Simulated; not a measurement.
# λ, α²F and ρ(T) of CoOs in the Bh ordering, part 3 of 5

The plan: relax CoOs in the Bh ordering, check its phonons, and, if the lattice is stable, compute its Eliashberg function and ρ(T).

DFT PBEsol, scalar-relativistic, plane waves, PAW.

So far. Step 3 (Relaxing tightly for phonons): The largest force is now zero by symmetry and the largest stress component 8.5e-4 GPa, small enough for phonons. Step 4 (Phonons: q 2×2×1, k 8×8×4): Among the solved wavevectors the lowest mode, translations apart, is 112 cm⁻¹, so these are real on this k mesh. The relaxed cell has a = 2.636, c = 4.052 Å (conventional setting).

The structure was built from a prototype and need not be the compound's stable phase.

### Step 5. Resistivity: q 2×2×1, k 8×8×4, scattering 12×12×8

A first run on coarse meshes.

input.yaml reads:

```yaml
crystal:
  lattice:
    - [2.6357573204, 2.9142e-06, 0.0]
    - [-1.317881184, 2.2826313406, 0.0]
    - [0.0, 0.0, 4.0519475317]
  atoms:
    - { symbol: Co, position: [0.3333333333, 0.6666666667, 0.25], spin: 0.76 }
    - { symbol: Os, position: [0.6666666667, 0.3333333333, 0.75] }
kpoints:
  mp_grid: { grid: [8, 8, 4] }
hamiltonian:
  xc: pbesol
scf:
  occupations: { method: gaussian, width: 0.15 }
output:
  eigenvalues: true
  populations: true
magnetization:
  spin_polarized: true
phonons:
  method: dfpt
  qmesh: [2, 2, 1]
  temperatures: { t_max: 1000, t_step: 50 }
  qpath:
    path:
      - [[0.0, 0.0, 0.0], [0.5, 0.0, 0.0], [0.33333333, 0.33333333, 0.0], [0.0, 0.0, 0.0], [0.0, 0.0, 0.5], [0.5, 0.0, 0.5], [0.33333333, 0.33333333, 0.5], [0.0, 0.0, 0.5]]
      - [[0.5, 0.0, 0.5], [0.5, 0.0, 0.0]]
      - [[0.33333333, 0.33333333, 0.5], [0.33333333, 0.33333333, 0.0]]
    npoints: 10
  electrical_resistivity:
    mesh: [12, 12, 8]
    temperatures: [20.0, 50.0, 77.0, 100.0, 150.0, 200.0, 300.0, 400.0, 600.0, 800.0]
  electron_occupations: "off"
```

On the command line:

```console
$ dft run input.yaml --threads 4 --pin off --max-ram 8192MiB --backend cpu --events-out ev --progress --plain --runs-dir out
```

Numbers of over 12 decimals in the logs are rounded to 6 here.

The log of the run:

```text
[...]
Crystal: 2 atoms, lattice volume = 24.378 Å³
Basis set: ecut = 420 eV, 487 PW (Γ), exchange–correlation on 36×36×60 points (8 copies of the dense FFT grid, shifted against one another)
Bands: 21, of which v1, the nominal top of the filled ones, is band 17 counted from 1 (16 counted from 0)
Symmetry: 12 space group operations
[...]
k-points: 30 of 256 (time reversal used)
[...]
Starting moments: Σ|m| = 0.76 μB on 1 of 2 sites
[...]
SCF 1 converged in 14 iterations: F = -16343.803161 eV  dr2 = 5.20e-8
[...]
SCF iter  13: F=-16343.803161 eV  HF=-16343.803161 eV  |F-HF|=9.09e-12  |Δ(HF+E_count)|=    0.00e0  Δρ=1.12e-7 (↑6.79e-8 ↓1.12e-7)  dr2=8.11e-12  dr2_m=1.32e-13  M=0.676 μB ∫|m|=0.795 μB  ethr=1.00e-12  ⟨swp⟩=3.9  Hψ=4712  notcnv=0
SCF 2 converged in 13 iterations: F = -16343.803161 eV  dr2 = 8.11e-12
[...]
SCF iter  13: F=-16343.803161 eV  HF=-16343.803161 eV  |F-HF|=1.46e-11  |Δ(HF+E_count)|=    0.00e0  Δρ=1.11e-7 (↑6.81e-8 ↓1.11e-7)  dr2=8.03e-12  dr2_m=1.26e-13  M=0.676 μB ∫|m|=0.795 μB  ethr=1.00e-12  ⟨swp⟩=1.5  Hψ=2865  notcnv=0
SCF 3 converged in 13 iterations: F = -16343.803161 eV  dr2 = 8.03e-12
[...]
SCF converged after 13 iterations
Magnetization: 0.6757 μB (16.8378 up, 16.1622 down)
Absolute magnetization: 0.7960 μB (∫|ρ↑−ρ↓|, with the PAW one-centre terms)
[...]
Per-site moments (μB) at R_I (Å): [(0.723677, 1.045206), (-0.014644, 1.045206)]
Free energy (F): -16343.803161 eV
[...]
Internal energy: -16343.776624 eV  (E = F + TS)
E sigma→0 (E₀):  -16343.789892 eV
Entropy (-TS):   -0.026537 eV (-13.268 meV/atom)
Fermi energy:    23.089262 eV
[...]
--- Band table (eV; the first three rows and the last of 60) ---
  k-point 0 ↑: bands = [... 13 lower, 21.1684, 21.1684, 21.2835, 21.2835, 23.4337, 24.3456, 24.3456, 32.2052]
  k-point 1 ↑: bands = [... 13 lower, 20.9041, 20.9041, 21.5508, 21.9138, 21.9138, 24.3486, 24.3486, 34.6264]
  k-point 2 ↑: bands = [... 13 lower, 20.3838, 20.6423, 20.6423, 22.4688, 22.4688, 24.2599, 24.2599, 36.7128]
  k-point 29 ↓: bands = [... 13 lower, 20.9719, 22.0696, 22.4126, 23.5712, 24.5887, 27.6732, 31.0412, 31.7759]
[...]
ASR residual: 1.162e-4 → 0.000e0 eV/Å²; symmetrization residual: 6.481e-7 eV/Å²
  ASR residual per site (eV/Å²): 1.16e-4 4.58e-5
  Γ frequencies (cm⁻¹): 0.00 0.00 0.00 187.74 187.74 277.26
--- Phonons (arbitrary-q DFPT): 2 irreducible q on the 2×2×1 mesh ---
[...]
interpolated dispersion: 93 rows × 6 modes
[...]
--- Electrical resistivity: potentials and phonons of a 2×2×1 supercell ---
  scattering by harmonic phonons alone, with no dipole-dipole term; scattering by other electrons, impurities, surfaces and spin disorder is left out, and so is spin–orbit coupling
  the resistivity is that of a variational response, whose dependence on the energy is improved iteratively
  at the Fermi level of each mesh (of a tensor a third of its trace):
           mesh   spin    states/(eV spin)  plasma energy (eV)         λ      λ_tr    ħω_log (meV)
        12×12×8     up              1.2126              4.9670    0.6530    0.7193          19.739
        12×12×8   down              1.0817              4.5943    0.4772    0.5733          20.467
          6×6×4     up              1.3392              5.4143    0.6849    0.7035          19.946
          6×6×4   down              1.0310              4.2994    0.4108    0.4903          20.923
  resistivity on the deck's mesh, µΩ·cm:
     T (K)       trace/3  mesh converged            xx            yy            zz    lowest order   relaxation time
     20.00     4.0733e-3              no     3.4964e-3     3.4964e-3     5.2272e-3       9.7401e-3         5.4837e-3
     50.00     3.9658e-1              no     3.4755e-1     3.4755e-1     4.9465e-1       6.2786e-1         4.0934e-1
     77.00      1.6173e0              no      1.4453e0      1.4453e0      1.9613e0        2.0732e0          1.6001e0
    100.00      3.0419e0              no      2.7329e0      2.7329e0      3.6599e0        3.5601e0          2.9632e0
    150.00      6.3390e0              no      5.6908e0      5.6908e0      7.6354e0        6.8788e0          6.1053e0
    200.00      9.4920e0              no      8.5036e0      8.5036e0      1.1469e1        1.0088e1          9.1153e0
    300.00      1.5385e1              no      1.3760e1      1.3760e1      1.8636e1        1.6214e1          1.4753e1
    400.00      2.0982e1              no      1.8761e1      1.8761e1      2.5426e1        2.2126e1          2.0115e1
    600.00      3.1757e1              no      2.8419e1      2.8419e1      3.8433e1        3.3667e1          3.0450e1
    800.00      4.2272e1              no      3.7892e1      3.7892e1      5.1033e1        4.5067e1          4.0553e1
  mean free path at 20 K (of a tensor a third of its trace): 20739 nm by what each carries, 13301 by the Fermi surface alone
  Hall coefficient in a weak field at 20 K (a third of the trace): 4.852e-11 m³/C (as a tensor it moves by 11.0 % between the two finest meshes); by each state's relaxation time: 8.074e-11 m³/C; by a constant relaxation time: 3.075e-11 m³/C
[...]
the resistivity times a path that all electrons share, by the Fermi surface of the deck's mesh alone (a third of the trace): 5.360e-16 Ω·m²
  not converged in the mesh (λ; λ_tr; the resistivity at 20 K by 26.73 %; the resistivity at 50 K by 8.22 %; the resistivity at 77 K by 9.47 %; the resistivity at 100 K by 10.26 %; the resistivity at 150 K by 10.82 %; the resistivity at 200 K by 10.72 %; the resistivity at 300 K by 9.98 %; the resistivity at 400 K by 8.97 %; the resistivity at 600 K by 6.72 %; the resistivity at 800 K by 4.48 %): between neighbouring [...]
  vibrations of 4 cells: unjudged by the run; compare a larger repeat
  the changes of the potential over all sites missed a rigid shift's by 0.00 % (the site terms' by 0.01 %)
  between the force constants' wavevectors the phonons are obtained by Fourier interpolation alone: phonons.electron_occupations is off
--- Löwdin populations: 2 sites ---
  site symbol       q [e]    m [muB]
     0     Co     16.7144     0.7041
     1     Os     15.9009    -0.0081
  spilling = 0.011660 (of n_electrons = 33.000000)
```

The job ended after 67 s (4 threads of Intel Xeon 6975P-C (Granite Rapids), shared host; peak memory 1 GiB; 4.1 min of CPU time).

This step gave:

| Property | Result |
| --- | --- |
| resistivity at 300 K | 15.39 μΩ cm, mean of the axes |
| resistivity times mean free path | 4.826, 4.826, 6.428 × 10⁻¹⁶ Ω m² (xx, yy, zz) |
| coupling λ by branch | 0.113, 0.0855, 0.115, 0.0849, 0.121, 0.0508 (branches by rank of frequency) |
| coupling constant λ, spin up | 0.653 |
| coupling constant λ, spin down | 0.4772 |
| log mean phonon energy ħω_log, spin up | 19.74 meV |
| log mean phonon energy ħω_log, spin down | 20.47 meV |
| density of states at the Fermi level, spin up | 1.213 states/eV a spin and cell |
| density of states at the Fermi level, spin down | 1.082 states/eV a spin and cell |
| transport coupling constant λ_tr, spin up | 0.7456, 0.7456, 0.6668 (xx, yy, zz) |
| transport coupling constant λ_tr, spin down | 0.605, 0.605, 0.5098 (xx, yy, zz) |
| Drude plasma energy, spin up | 5.486, 5.486, 3.716 eV (xx, yy, zz) |
| Drude plasma energy, spin down | 4.69, 4.69, 4.396 eV (xx, yy, zz) |

One curve a spin channel. Table of Eliashberg function α²F by phonon energy:

| phonon energy (meV) | α²F up | α²F tr up | α²F down | α²F tr down |
| --- | --- | --- | --- | --- |
| 2 | 9.5e-5 | 0 | 9.5e-5 | 0 |
| 4 | 0.00180 | 5.8e-4 | 0.00122 | 3.4e-4 |
| 6 | 0.00726 | 0.00340 | 0.00480 | 0.00214 |
| 8 | 0.0153 | 0.0101 | 0.0113 | 0.00633 |
| 10 | 0.0289 | 0.0223 | 0.0229 | 0.0148 |
| 12 | 0.0621 | 0.0517 | 0.0490 | 0.0401 |
| 14 | 0.167 | 0.184 | 0.115 | 0.136 |
| 16 | 0.396 | 0.431 | 0.224 | 0.288 |
| 18 | 0.145 | 0.187 | 0.118 | 0.138 |
| 20 | 0.160 | 0.254 | 0.139 | 0.192 |
| 22 | 0.474 | 0.802 | 0.393 | 0.647 |
| 24 | 0.557 | 0.490 | 0.420 | 0.403 |
| 26 | 0.590 | 0.408 | 0.399 | 0.477 |
| 28 | 0 | 0 | 0 | 0 |
| 30 | 7.0e-4 | 6.4e-4 | 0.00213 | 0.00359 |
| 32 | 0.939 | 1.11 | 1.05 | 1.37 |
| 34 | 0.0153 | 0.0122 | 0.0134 | 0.00585 |

Some states were left unconverged by the eigensolver. By its own test the run is not converged in the mesh. λ = 0.570 and 15.4 μΩ cm at 300 K. The run's own test puts 10 % between its two finest meshes on the component of the resistivity at 300 K that moves most, so it is not converged. By the run's own test λ of one spin channel moves by 14 % between its two finest scattering meshes.

### Step 6. Coupling and resistivity: q 3×3×2, k 9×9×6, scattering 18×18×8

The next rung changes the q mesh, which sets the reach of the force constants and couplings; the k mesh of the density and its response; the scattering mesh, which samples the Fermi surface.

Changes to input.yaml since step 5:

```diff
@@ -9,3 +9,3 @@
 kpoints:
-  mp_grid: { grid: [8, 8, 4] }
+  mp_grid: { grid: [9, 9, 6] }
 hamiltonian:
@@ -21,3 +21,3 @@
   method: dfpt
-  qmesh: [2, 2, 1]
+  qmesh: [3, 3, 2]
   temperatures: { t_max: 1000, t_step: 50 }
@@ -30,4 +30,3 @@
   electrical_resistivity:
-    mesh: [12, 12, 8]
+    mesh: [18, 18, 8]
     temperatures: [20.0, 50.0, 77.0, 100.0, 150.0, 200.0, 300.0, 400.0, 600.0, 800.0]
-  electron_occupations: "off"
```

The log of the run:

```text
Warning: phonons: the dynamical matrix that this run interpolates holds no multipole term above the dipole-dipole one, and a site of this crystal is no centre of inversion, so its interpolated transverse optical and acoustic branches and sound speeds can stay off near Gamma, and the density of states and the thermodynamics with them. What a run solves at a wave vector of phonons.qpoints, Gamma apart, where the deck admits one, is free of this, and under fd what a larger phonons.supercell samples
[...]
Crystal: 2 atoms, lattice volume = 24.378 Å³
Basis set: ecut = 420 eV, 487 PW (Γ), exchange–correlation on 36×36×60 points (8 copies of the dense FFT grid, shifted against one another)
Bands: 21, of which v1, the nominal top of the filled ones, is band 17 counted from 1 (16 counted from 0)
Symmetry: 12 space group operations
[...]
k-points: 48 of 486 (time reversal used)
[...]
Starting moments: Σ|m| = 0.76 μB on 1 of 2 sites
[...]
SCF 1 converged in 13 iterations: F = -16343.811291 eV  dr2 = 5.66e-9
[...]
SCF iter   8: F=-16343.811291 eV  HF=-16343.811291 eV  |F-HF|=3.64e-12  |Δ(HF+E_count)|=  7.28e-12  Δρ=9.48e-8 (↑6.01e-8 ↓9.48e-8)  dr2=5.97e-12  dr2_m=7.28e-14  M=0.604 μB ∫|m|=0.726 μB  ethr=1.00e-12  ⟨swp⟩=3.0  Hψ=6870  notcnv=0
SCF 2 converged in 8 iterations: F = -16343.811291 eV  dr2 = 5.97e-12
[...]
SCF iter   6: F=-16343.811291 eV  HF=-16343.811291 eV  |F-HF|=1.09e-11  |Δ(HF+E_count)|=  1.82e-12  Δρ=9.62e-8 (↑7.55e-8 ↓9.62e-8)  dr2=8.22e-12  dr2_m=2.72e-14  M=0.604 μB ∫|m|=0.726 μB  ethr=1.00e-12  ⟨swp⟩=1.0  Hψ=2401  notcnv=0
SCF 3 converged in 6 iterations: F = -16343.811291 eV  dr2 = 8.22e-12
[...]
SCF iter   8: F=-16343.811291 eV  HF=-16343.811291 eV  |F-HF|=7.28e-12  |Δ(HF+E_count)|=  7.28e-12  Δρ=9.54e-8 (↑6.06e-8 ↓9.54e-8)  dr2=6.02e-12  dr2_m=7.33e-14  M=0.604 μB ∫|m|=0.726 μB  ethr=1.00e-12  ⟨swp⟩=1.0  Hψ=4416  notcnv=0
SCF 4 converged in 8 iterations: F = -16343.811291 eV  dr2 = 6.02e-12
[...]
SCF converged after 8 iterations
Magnetization: 0.6039 μB (16.8020 up, 16.1980 down)
Absolute magnetization: 0.7279 μB (∫|ρ↑−ρ↓|, with the PAW one-centre terms)
[...]
Per-site moments (μB) at R_I (Å): [(0.643652, 1.045206), (-0.010676, 1.045206)]
Free energy (F): -16343.811291 eV
[...]
Internal energy: -16343.787290 eV  (E = F + TS)
E sigma→0 (E₀):  -16343.799290 eV
Entropy (-TS):   -0.024000 eV (-12.000 meV/atom)
Fermi energy:    23.143603 eV
[...]
--- Band table (eV; the first three rows and the last of 96) ---
  k-point 0 ↑: bands = [... 13 lower, 21.2462, 21.2462, 21.3722, 21.3722, 23.4420, 24.3567, 24.3567, 32.2237]
  k-point 1 ↑: bands = [... 13 lower, 21.1136, 21.1136, 21.6988, 21.6988, 22.4431, 24.3678, 24.3678, 33.4815]
  k-point 2 ↑: bands = [... 13 lower, 20.8011, 20.8567, 20.8567, 22.2578, 22.2578, 24.3281, 24.3281, 35.7289]
  k-point 47 ↓: bands = [... 13 lower, 21.0664, 21.9573, 22.3887, 23.5523, 24.5042, 28.3429, 31.3995, 31.7061]
[...]
ASR residual: 1.022e-4 → 0.000e0 eV/Å²; symmetrization residual: 5.966e-7 eV/Å²
  ASR residual per site (eV/Å²): 1.02e-4 3.35e-5
  Γ frequencies (cm⁻¹): 0.00 0.00 0.00 188.12 188.12 275.21
--- Phonons (arbitrary-q DFPT): 6 irreducible q on the 3×3×2 mesh ---
[...]
interpolated dispersion: 93 rows × 6 modes
[...]
--- Electrical resistivity: potentials and phonons of a 3×3×2 supercell ---
[...]
at the Fermi level of each mesh (of a tensor a third of its trace):
[...]
18×18×8     up              1.2656              4.8682    0.5479    0.6285          21.555
        18×18×8   down              1.0574              4.6932    0.4260    0.5002          21.118
          9×9×4     up              1.3526              4.9283    0.5654    0.6158          21.419
          9×9×4   down              1.0870              4.4495    0.4285    0.4732          21.362
  resistivity on the deck's mesh, µΩ·cm:
[...]
20.00     3.6017e-3              no     2.7491e-3     2.7491e-3     5.3068e-3       7.3980e-3         4.7582e-3
     50.00     3.3121e-1              no     2.7120e-1     2.7120e-1     4.5124e-1       4.9806e-1         3.4052e-1
     77.00      1.3411e0              no      1.1353e0      1.1353e0      1.7526e0        1.6897e0          1.3265e0
    100.00      2.5624e0              no      2.2017e0      2.2017e0      3.2839e0        2.9689e0          2.4956e0
    150.00      5.4999e0              no      4.7749e0      4.7749e0      6.9500e0        5.9003e0          5.2857e0
    200.00      8.3574e0              no      7.2711e0      7.2711e0      1.0530e1        8.7649e0          8.0018e0
    300.00      1.3725e1              no      1.1954e1      1.1954e1      1.7268e1        1.4248e1          1.3117e1
    400.00      1.8845e1              no      1.6416e1      1.6416e1      2.3702e1        1.9551e1          1.8004e1
    600.00      2.8733e1              no      2.5016e1      2.5016e1      3.6165e1        2.9927e1          2.7460e1
    800.00      3.8335e1              no      3.3356e1      3.3356e1      4.8291e1        4.0149e1          3.6664e1
[...]
vibrations of 18 cells: unjudged by the run; compare a larger repeat
[...]
--- Löwdin populations: 2 sites ---
  site symbol       q [e]    m [muB]
     0     Co     16.7237     0.6251
     1     Os     15.8967    -0.0019
  spilling = 0.011504 (of n_electrons = 33.000000)
```

Wall time 3.3 min (4 threads); peak memory 1.9 GiB.

This step gave:

| Item | Value |
| --- | --- |
| magnetization | 0.6039 μB |
| absolute magnetization | 0.7279 μB |
| site moments | 0.6437, -0.01068 μB |
| zero point energy | 0.06997 eV/cell |
| highest frequency, solved or plainly interpolated | 296.8 cm⁻¹ |
| Debye temperature (second moment) | 366 K |
| resistivity at 300 K | 13.73 μΩ cm, mean of the axes |
| resistivity times mean free path | 4.817, 4.817, 6.456 × 10⁻¹⁶ Ω m² (xx, yy, zz) |
| coupling λ by branch | 0.103, 0.0728, 0.0938, 0.0946, 0.0866, 0.042 (branches by rank of frequency) |
| coupling constant λ, spin up | 0.5479 |
| coupling constant λ, spin down | 0.426 |
| log mean phonon energy ħω_log, spin up | 21.56 meV |
| log mean phonon energy ħω_log, spin down | 21.12 meV |
| density of states at the Fermi level, spin up | 1.266 states/eV a spin and cell |
| density of states at the Fermi level, spin down | 1.057 states/eV a spin and cell |
| transport coupling constant λ_tr, spin up | 0.6547, 0.6547, 0.5762 (xx, yy, zz) |

Some points of the scattering mesh along the symmetry lines, up to three branches each (those of largest λ), at most 39 rows; the frequencies are those of the scattering step, which can differ from the solved and plainly interpolated ones; single rows converge slowly. Mode couplings:

| q1 | q2 | q3 | branch | ħω (meV) | λ_q | half width (meV) |
| --- | --- | --- | --- | --- | --- | --- |
| 0.4444 | 0.1111 | 0 | 1 | 16.48 | 0.13 | 0.128 |
| 0.4444 | 0.1111 | 0 | 3 | 25.91 | 0.206 | 0.504 |
| 0.4444 | 0.1111 | 0 | 4 | 26.48 | 0.159 | 0.408 |
| 0.2222 | 0.2222 | 0 | 2 | 18.06 | 0.106 | 0.126 |
| 0.2222 | 0.2222 | 0 | 3 | 24.08 | 0.149 | 0.315 |
| 0.2222 | 0.2222 | 0 | 4 | 25.79 | 0.261 | 0.634 |
| 0 | 0 | 0.125 | 3 | 7.1 | 0.477 | 0.0878 |
| 0 | 0 | 0.125 | 4 | 23.11 | 0.0929 | 0.181 |
| 0 | 0 | 0.125 | 5 | 23.11 | 0.0929 | 0.181 |
| 0.1667 | 0 | 0.5 | 2 | 16.4 | 0.119 | 0.117 |
| 0.1667 | 0 | 0.5 | 5 | 24.33 | 0.0975 | 0.211 |
| 0.1667 | 0 | 0.5 | 6 | 34.86 | 0.0379 | 0.168 |
| 0.3889 | 0.2222 | 0.5 | 1 | 13.32 | 0.167 | 0.108 |
| 0.3889 | 0.2222 | 0.5 | 2 | 20.74 | 0.092 | 0.144 |
| 0.3889 | 0.2222 | 0.5 | 3 | 26.12 | 0.0964 | 0.24 |
| 0.1667 | 0.1667 | 0.5 | 1 | 14.61 | 0.138 | 0.108 |
| 0.1667 | 0.1667 | 0.5 | 4 | 24.73 | 0.0659 | 0.147 |
| 0.1667 | 0.1667 | 0.5 | 5 | 26.66 | 0.103 | 0.268 |
| 0.5 | 0 | 0.375 | 1 | 14.14 | 0.146 | 0.106 |
| 0.5 | 0 | 0.375 | 3 | 25.23 | 0.095 | 0.221 |
| 0.5 | 0 | 0.375 | 5 | 28.22 | 0.119 | 0.347 |
| 0.3333 | 0.3333 | 0.5 | 1 | 13.14 | 0.149 | 0.0936 |
| 0.3333 | 0.3333 | 0.5 | 2 | 21.14 | 0.101 | 0.165 |
| 0.3333 | 0.3333 | 0.5 | 3 | 26.25 | 0.105 | 0.264 |
| 0.3333 | 0.3333 | 0 | 1 | 17.16 | 0.151 | 0.162 |
| 0.3333 | 0.3333 | 0 | 2 | 23.29 | 0.231 | 0.458 |
| 0.3333 | 0.3333 | 0 | 4 | 26.03 | 0.152 | 0.376 |

Some states were left unconverged by the eigensolver. By its own test the run is not converged in the mesh. λ = 0.492 and 13.7 μΩ cm at 300 K, against 0.570 and 15.4 in the run with q 2×2×1, k 8×8×4, scattering 12×12×8 (-13.6 % and -10.8 %).

(Part 3 of 5 ends here.)

[Logs are printed without paths, hosts, clocks, repeated set-up lines and the standing remarks that a program may print on its own settings, such as how far it seeks lower states.]

[Hosts, paths, dates, database ids (printed as entryN), source tags and the programs' standing remarks are cut or masked in the printed files.]
